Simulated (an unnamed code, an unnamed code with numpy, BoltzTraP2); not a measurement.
# Strain and the band edges of InGaP2 (invented, CuAu-ordered zincblende type)

Aim: how do the band edges of InGaP2 (invented, CuAu-ordered zincblende type) move and split under small strains? The cell was relaxed beforehand at this level; its volume lies 7.9 % over that of the starting entry.

Calculated with the unnamed code; DFT PBE, scalar-relativistic, plane waves, PAW.

This is a report of a sequence of runs, with most program output left out.

## (1) The starting structure

The structure is tetragonal, space group P-4m2 (No. 115). Conventional cell: a = 4.042 Å, b = 4.042 Å, c = 5.766 Å, α = 90.00°, β = 90.00°, γ = 90.00°. Nearest to Ga lie 4 P at 2.41 Å. Nearest to In lie 4 P at 2.55 Å. Nearest to P lie 2 Ga at 2.41 Å and 2 In at 2.55 Å. Farther neighbours are not listed.

Structure file:

```cif
data_structure
_symmetry_space_group_name_H-M 'P-4m2'
_symmetry_Int_Tables_number 115
_cell_length_a 4.0422
_cell_length_b 4.0422
_cell_length_c 5.7658
_cell_angle_alpha 90.000
_cell_angle_beta 90.000
_cell_angle_gamma 90.000
_cell_volume 94.21
loop_
_atom_site_label
_atom_site_type_symbol
_atom_site_symmetry_multiplicity
_atom_site_Wyckoff_symbol
_atom_site_fract_x
_atom_site_fract_y
_atom_site_fract_z
_atom_site_occupancy
Ga1 Ga 1 a 0.00000 0.00000 0.00000 1
In1 In 1 c 0.50000 0.50000 0.50000 1
P1 P 2 g 0.00000 0.50000 0.22920 1
```

## (2) Tight relaxation

The runs that follow take small differences, which need a base closer to rest than an ordinary relaxation gives.

File input.yaml:

```yaml
crystal:
  lattice:
    - [4.0422257163, 0.0, 0.0]
    - [0.0, 4.0422257163, 0.0]
    - [0.0, 0.0, 5.7657700089]
  atoms:
    - { symbol: Ga, position: [0.0, 0.0, 0.0] }
    - { symbol: In, position: [0.5, 0.5, 0.5] }
    - { symbol: P, position: [0.0, 0.5, 0.2292023797] }
    - { symbol: P, position: [0.5, 0.0, 0.7707976203] }
kpoints:
  mp_grid: { grid: [8, 8, 6] }
hamiltonian:
  xc: pbe
scf:
  occupations: { method: fixed }
output:
  forces: true
  stress: true
  eigenvalues: true
  write_density: true
  write_potential: true
  elf: true
  volumetric_format: npy
relax:
  adjacent_minimum: "off"
  f_tol: 0.001
  max_steps: 60
  cell: { stress_tol: 0.01 }
```

The run is started by

```
> dft run input.yaml --threads 2 --pin off --max-ram 5120MiB --backend cpu --events-out ev --progress --plain --runs-dir out
```

Run time: 16 s. Hardware: 2 threads of Arm Neoverse V2, shared host; peak memory 0.41 GiB; 32 s of CPU time.

Little changed from the start: no atom moved by 0.005 Å and no cell edge by 0.1 %.

Numbers from this step:

```
free energy                         : -10893.4666 eV
pressure                            : 0.005795 GPa
energy per atom                     : -2723.3667 eV
volume per atom                     : 23.55 Å³
VBM k                               : 0, 0, 0
CBM k                               : 0, 0, 0
gap on the ground-state mesh        : 0.7569 eV
direct gap on the ground-state mesh : 0.7569 eV
```

## (3) Curvature at the band edges

The curvature is taken from levels at small steps around each extremum, in 13 directions and at two step lengths.

input.yaml, the sections that differ from step 2:

```yaml
scf:
  occupations: { method: gaussian, width: 0.01 }
  n_extra_bands: 10
output:
  eigenvalues: true
  eigenstates:
    kpoints:
      - [0.0, 0.0, 0.0]
      - [0.005146722, 0.0, 0.0]
      - [0.0, 0.005146722, 0.0]
      - [0.0, 0.0, 0.007341206]
      - [0.003639282, 0.003639282, 0.0]
      - [0.003639282, -0.003639282, 0.0]
      - [0.003639282, 0.0, 0.005191017]
      - [0.003639282, 0.0, -0.005191017]
      [... 204 more points cut here ...]
checkpoint:
  read: start.run
  write: ck
  compress: false
  write_wavefunctions: false
  write_every: 100000
# crystal, kpoints, hamiltonian: as in step 2
# relax: removed
```

Wall time 28 s (2 threads); peak memory 0.52 GiB.

Numbers from this step:

| Property | Result |
| --- | --- |
| energy per atom | -2723.3666 eV |
| gap | 0.7569 eV |
| least direct gap at the extrema | 0.7569 eV |

Principal masses from central differences at 0.008 and 0.03 1/Å; none where several bands meet, where no mass tensor could be fitted or where the gap at the point is too small for a parabola. Band extrema:

```
      band     point      k1      k2    k3  valleys in the zone  degeneracy  E - E_VBM (eV)  direct gap there (eV)  m1 (m_e)  m2 (m_e)  m3 (m_e)  DOS mass of one valley (m_e)  conductivity mass (m_e)  non-parabolicity (1/eV)
conduction         Γ       0       0     0                    1           1          0.7569                 0.7569    0.0621    0.0621    0.0764                        0.0665                   0.0662                      1.3
conduction         R       0    -0.5  -0.5                    2           1           1.125                  1.816     0.129     0.206     0.343                         0.209                    0.193                        -
conduction  Γ-M 0.90  0.4485  0.4485     0                    4           1           1.714                  3.937     0.251     0.288      2.01                         0.526                    0.378                        -
   valence         Γ       0       0     0                    1           2               0                 0.7569         -         -         -                             -                        -                        -
```

The refined gap is 0.757 eV, within a few meV of the value on the ground-state mesh.

## (4) Strained cell: uniform, +0.5 %

Uniform scaling of the cell gives the volume potentials and the stiffness against it.

The cell differs from the one that the last finished run ended in (a 4.042 → 4.062 Å, b 4.042 → 4.062 Å, c 5.766 → 5.795 Å).

File input.yaml:

```yaml
crystal:
  lattice:
    - [4.0624368449, 0.0, 0.0]
    - [0.0, 4.0624368449, 0.0]
    - [0.0, 0.0, 5.7945988589]
  atoms:
    - { symbol: Ga, position: [0.0, 0.0, 0.0] }
    - { symbol: In, position: [0.5, 0.5, 0.5] }
    - { symbol: P, position: [0.0, 0.5, 0.2292023797] }
    - { symbol: P, position: [0.5, 0.0, 0.7707976203] }
kpoints:
  mp_grid: { grid: [6, 6, 4] }
hamiltonian:
  xc: pbe
scf:
  occupations: { method: gaussian, width: 0.01 }
  n_extra_bands: 8
output:
  forces: true
  stress: true
  eigenvalues: true
  eigenstates:
    kpoints: [[0.0, 0.0, 0.0], [0.0, 0.5, 0.5], [0.5, 0.0, 0.5], [0.0, 0.0, 0.0]]
  write_potential: true
  volumetric_format: npy
relax:
  adjacent_minimum: "off"
  f_tol: 0.002
  max_steps: 30
```

Wall time 11 s (2 threads); peak memory 0.38 GiB; 21 s of CPU time.

Hardly anything moved in the relaxation; the energy changed by under 0.2 meV an atom.

From the run's Fermi level; bands 1 to 18 are filled. Levels at the listed points:

```
 k1   k2   k3  band 16 (eV)  band 17 (eV)  band 18 (eV)  band 19 (eV)  band 20 (eV)  band 21 (eV)
  0    0    0       -0.4997       -0.3329       -0.3329        0.3328         1.495         1.745
  0  0.5  0.5        -1.375        -1.343        -1.011        0.7556         1.248         4.021
0.5    0  0.5        -1.375        -1.343        -1.011        0.7556         1.248         4.021
  0    0    0       -0.4997       -0.3329       -0.3329        0.3328         1.495         1.745
```

The pressure is -0.97 GPa.

## (5) Strained cell: uniform, -0.5 %

The same strain reversed: the difference of the two runs gives the linear term.

The cell differs from the one that the last finished run ended in (a 4.062 → 4.022 Å, b 4.062 → 4.022 Å, c 5.795 → 5.737 Å).

input.yaml: that of step 4 with these lines changed.

```diff
@@ -2,5 +2,5 @@
   lattice:
-    - [4.0624368449, 0.0, 0.0]
-    - [0.0, 4.0624368449, 0.0]
-    - [0.0, 0.0, 5.7945988589]
+    - [4.0220145877, 0.0, 0.0]
+    - [0.0, 4.0220145877, 0.0]
+    - [0.0, 0.0, 5.7369411589]
   atoms:
```

It took 11 s on 2 threads; peak memory 0.38 GiB.

Hardly anything moved in the relaxation; the energy changed by under 0.2 meV an atom.

From the run's Fermi level; bands 1 to 18 are filled. Levels at the listed points:

```
 k1   k2   k3  band 16 (eV)  band 17 (eV)  band 18 (eV)  band 19 (eV)  band 20 (eV)  band 21 (eV)
  0    0    0       -0.6038       -0.4229       -0.4229        0.4228         1.361         1.658
  0  0.5  0.5        -1.509        -1.476        -1.129        0.7353          1.24         3.918
0.5    0  0.5        -1.509        -1.476        -1.129        0.7353          1.24         3.918
  0    0    0       -0.6038       -0.4229       -0.4229        0.4228         1.361         1.658
```

The pressure is 1.04 GPa.

## (6) Strained cell: along x, +0.5 %

A stretch along x gives the potentials and stresses for that axis.

The cell differs from the one that the last finished run ended in (a 4.022 → 4.062 Å, b 4.022 → 4.042 Å, c 5.737 → 5.766 Å).

input.yaml: that of step 5 with these lines changed.

```diff
@@ -2,5 +2,5 @@
   lattice:
-    - [4.0220145877, 0.0, 0.0]
-    - [0.0, 4.0220145877, 0.0]
-    - [0.0, 0.0, 5.7369411589]
+    - [4.0624368449, 0.0, 0.0]
+    - [0.0, 4.0422257163, 0.0]
+    - [0.0, 0.0, 5.7657700089]
   atoms:
```

Elapsed: 26 s, on 2 threads; peak memory 0.4 GiB.

Hardly anything moved in the relaxation; the energy changed by under 0.2 meV an atom.

From the run's Fermi level; bands 1 to 18 are filled. Levels at the listed points:

```
 k1   k2   k3  band 16 (eV)  band 17 (eV)  band 18 (eV)  band 19 (eV)  band 20 (eV)  band 21 (eV)
  0    0    0       -0.5332       -0.3887        -0.356         0.356         1.433         1.702
  0  0.5  0.5         -1.42        -1.388        -1.085        0.7169         1.226         3.988
0.5    0  0.5        -1.414         -1.38        -1.043        0.7655          1.26         3.997
  0    0    0       -0.5332       -0.3887        -0.356         0.356         1.433         1.702
```

## (7) Strained cell: along x, -0.5 %

The opposite sign, so that central differences cancel the even orders.

The cell differs from the one that the last finished run ended in (a 4.062 → 4.022 Å).

input.yaml: that of step 6 with these lines changed.

```diff
@@ -2,3 +2,3 @@
   lattice:
-    - [4.0624368449, 0.0, 0.0]
+    - [4.0220145877, 0.0, 0.0]
     - [0.0, 4.0422257163, 0.0]
```

Run time: 26 s. Hardware: 2 threads; peak memory 0.41 GiB; 50 s of CPU time.

Hardly anything moved in the relaxation; the energy changed by under 0.2 meV an atom.

From the run's Fermi level; bands 1 to 18 are filled. Levels at the listed points:

```
 k1   k2   k3  band 16 (eV)  band 17 (eV)  band 18 (eV)  band 19 (eV)  band 20 (eV)  band 21 (eV)
  0    0    0       -0.5873       -0.4169       -0.3826        0.3826         1.399         1.693
  0  0.5  0.5        -1.482        -1.448        -1.071        0.7574         1.244         3.936
0.5    0  0.5        -1.486        -1.455        -1.113        0.7083          1.21         3.925
  0    0    0       -0.5873       -0.4169       -0.3826        0.3826         1.399         1.693
```

## (8) Strained cell: along z, +0.5 %

A stretch along z gives the potentials and stresses for that axis.

The cell differs from the one that the last finished run ended in (a 4.022 → 4.042 Å, c 5.766 → 5.795 Å).

input.yaml: that of step 7 with these lines changed.

```diff
@@ -2,5 +2,5 @@
   lattice:
-    - [4.0220145877, 0.0, 0.0]
+    - [4.0422257163, 0.0, 0.0]
     - [0.0, 4.0422257163, 0.0]
-    - [0.0, 0.0, 5.7657700089]
+    - [0.0, 0.0, 5.7945988589]
   atoms:
```

Run time: 8 s. Hardware: 2 threads; peak memory 0.37 GiB; 16 s of CPU time.

From the run's Fermi level; bands 1 to 18 are filled. Levels at the listed points:

```
 k1   k2   k3  band 16 (eV)  band 17 (eV)  band 18 (eV)  band 19 (eV)  band 20 (eV)  band 21 (eV)
  0    0    0       -0.5534       -0.3598       -0.3598        0.3597         1.462         1.737
  0  0.5  0.5        -1.442         -1.41        -1.038        0.7472         1.232         3.961
0.5    0  0.5        -1.442         -1.41        -1.038        0.7472         1.232         3.961
  0    0    0       -0.5534       -0.3598       -0.3598        0.3597         1.462         1.737
```

## (9) Strained cell: along z, -0.5 %

The cell differs from the one that the last finished run ended in (c 5.795 → 5.737 Å).

input.yaml: that of step 8 with these lines changed.

```diff
@@ -4,3 +4,3 @@
     - [0.0, 4.0422257163, 0.0]
-    - [0.0, 0.0, 5.7945988589]
+    - [0.0, 0.0, 5.7369411589]
   atoms:
```

Run time: 8 s. Hardware: 2 threads; peak memory 0.38 GiB.

From the run's Fermi level; bands 1 to 18 are filled. Levels at the listed points:

```
 k1   k2   k3  band 16 (eV)  band 17 (eV)  band 18 (eV)  band 19 (eV)  band 20 (eV)  band 21 (eV)
  0    0    0       -0.5501       -0.3957       -0.3957        0.3956         1.396         1.667
  0  0.5  0.5        -1.442        -1.408        -1.101        0.7429         1.255         3.981
0.5    0  0.5        -1.442        -1.408        -1.101        0.7429         1.255         3.981
  0    0    0       -0.5501       -0.3957       -0.3957        0.3956         1.396         1.667
```

## (10) Deformation potentials

Levels of different cells share no zero. Differences between bands need none; single edges are taken against the potential at the nuclei and a deep semicore band.

This step: DFT PBE, scalar-relativistic, plane waves, PAW (unnamed code with numpy post-processing).

This step gave:

| Item | Value |
| --- | --- |
| modulus for uniform scaling (Voigt) | 67.1 GPa |
| conduction volume potential | -7.592 eV, from the deepest semicore band |
| valence volume potential | -1.592 eV, from the deepest semicore band |
| longitudinal constants | 125.8, 125.8, 105 GPa, along x, y and z of the run's Cartesian frame, ions relaxed |
| effective acoustic potentials | 7.55, 2.87 eV, electrons and holes, as the scattering model takes them: the volume part, with a shear part where a uniaxial potential or b and d were obtained; below cubic symmetry the r.m.s. over the strain directions that were run, each counted once |
| bulk modulus | 67.1 GPa |
| volume deformation potential of the gap | -6 eV, dE_gap/dlnV |
| pressure coefficient of the gap | 89.1 meV/GPa |

Central differences at +-0.005; hydro per unit volume strain; mean over a degenerate set; potential at the nuclei: smooth potential under a Gaussian of 0.2 Å, mean over atoms; neither reference gives absolute potentials. Deformation, by row:

```
strain        band  point  kx (Å⁻¹)  ky (Å⁻¹)  kz (Å⁻¹)  dE/d(strain), from the electrostatic potential at the nuclei (eV)  the same from the deepest semicore band (eV)  lowest branch less the mean (eV)  highest branch less the mean (eV)
 hydro  conduction      Γ         0         0         0                                                             -6.944                                        -7.592                                 -                                  -
 hydro  conduction      R         0    -0.777    -0.545                                                             -3.267                                        -3.915                                 -                                  -
 hydro     valence      Γ         0         0         0                                                             -0.945                                        -1.592                                 0                                  0
    xx  conduction      Γ         0         0         0                                                             -7.179                                         -7.69                                 -                                  -
    xx  conduction      R         0    -0.777    -0.545                                                             -8.566                                        -9.078                                 -                                  -
    xx  conduction      R    -0.777         0    -0.545                                                              1.207                                         0.696                                 -                                  -
    xx     valence      Γ         0         0         0                                                             -1.776                                        -2.287                             -3.35                               3.35
    zz  conduction      Γ         0         0         0                                                             -6.471                                        -7.401                                 -                                  -
    zz  conduction      R         0    -0.777    -0.545                                                             -2.456                                        -3.385                                 -                                  -
    zz     valence      Γ         0         0         0                                                              0.707                                        -0.222                                 0                                  0
```

One per cent more volume, by uniform scaling, moves the gap of 0.76 eV by -60 meV.

## (11) What came out

| Property | Result |
| --- | --- |
| modulus for uniform scaling (Voigt) | 67.1 GPa |
| conduction volume potential | -7.592 eV, from the deepest semicore band |
| valence volume potential | -1.592 eV, from the deepest semicore band |
| longitudinal constants | 125.8, 125.8, 105 GPa, along x, y and z of the run's Cartesian frame, ions relaxed |
| effective acoustic potentials | 7.55, 2.87 eV, electrons and holes, as the scattering model takes them: the volume part, with a shear part where a uniaxial potential or b and d were obtained; below cubic symmetry the r.m.s. over the strain directions that were run, each counted once |
| bulk modulus | 67.1 GPa |
| volume deformation potential of the gap | -6 eV, dE_gap/dlnV |
| pressure coefficient of the gap | 89.1 meV/GPa |

The gap changes by -6.00 eV per unit of uniform volume strain, and by 89 meV per GPa of hydrostatic pressure. Uniform shrinking of the cell opens the gap. Differences between bands need no reference. Shifts of a single edge depend on the reference, and neither one used here is absolute. Spin–orbit coupling is left out, which can shift and split bands of the heavier elements. The structure was built on a prototype and is not known to exist; its stability against other structures was not tested.

[Launcher and loader lines and one remark on files are left out of these logs.]

[Logs are printed without paths, hosts, clocks, repeated set-up lines and the standing remarks that a program may print on its own settings, such as how far it seeks lower states.]

[Hosts, paths, dates, database ids (printed as entryN), source tags and the programs' standing remarks are cut or masked in the printed files.]
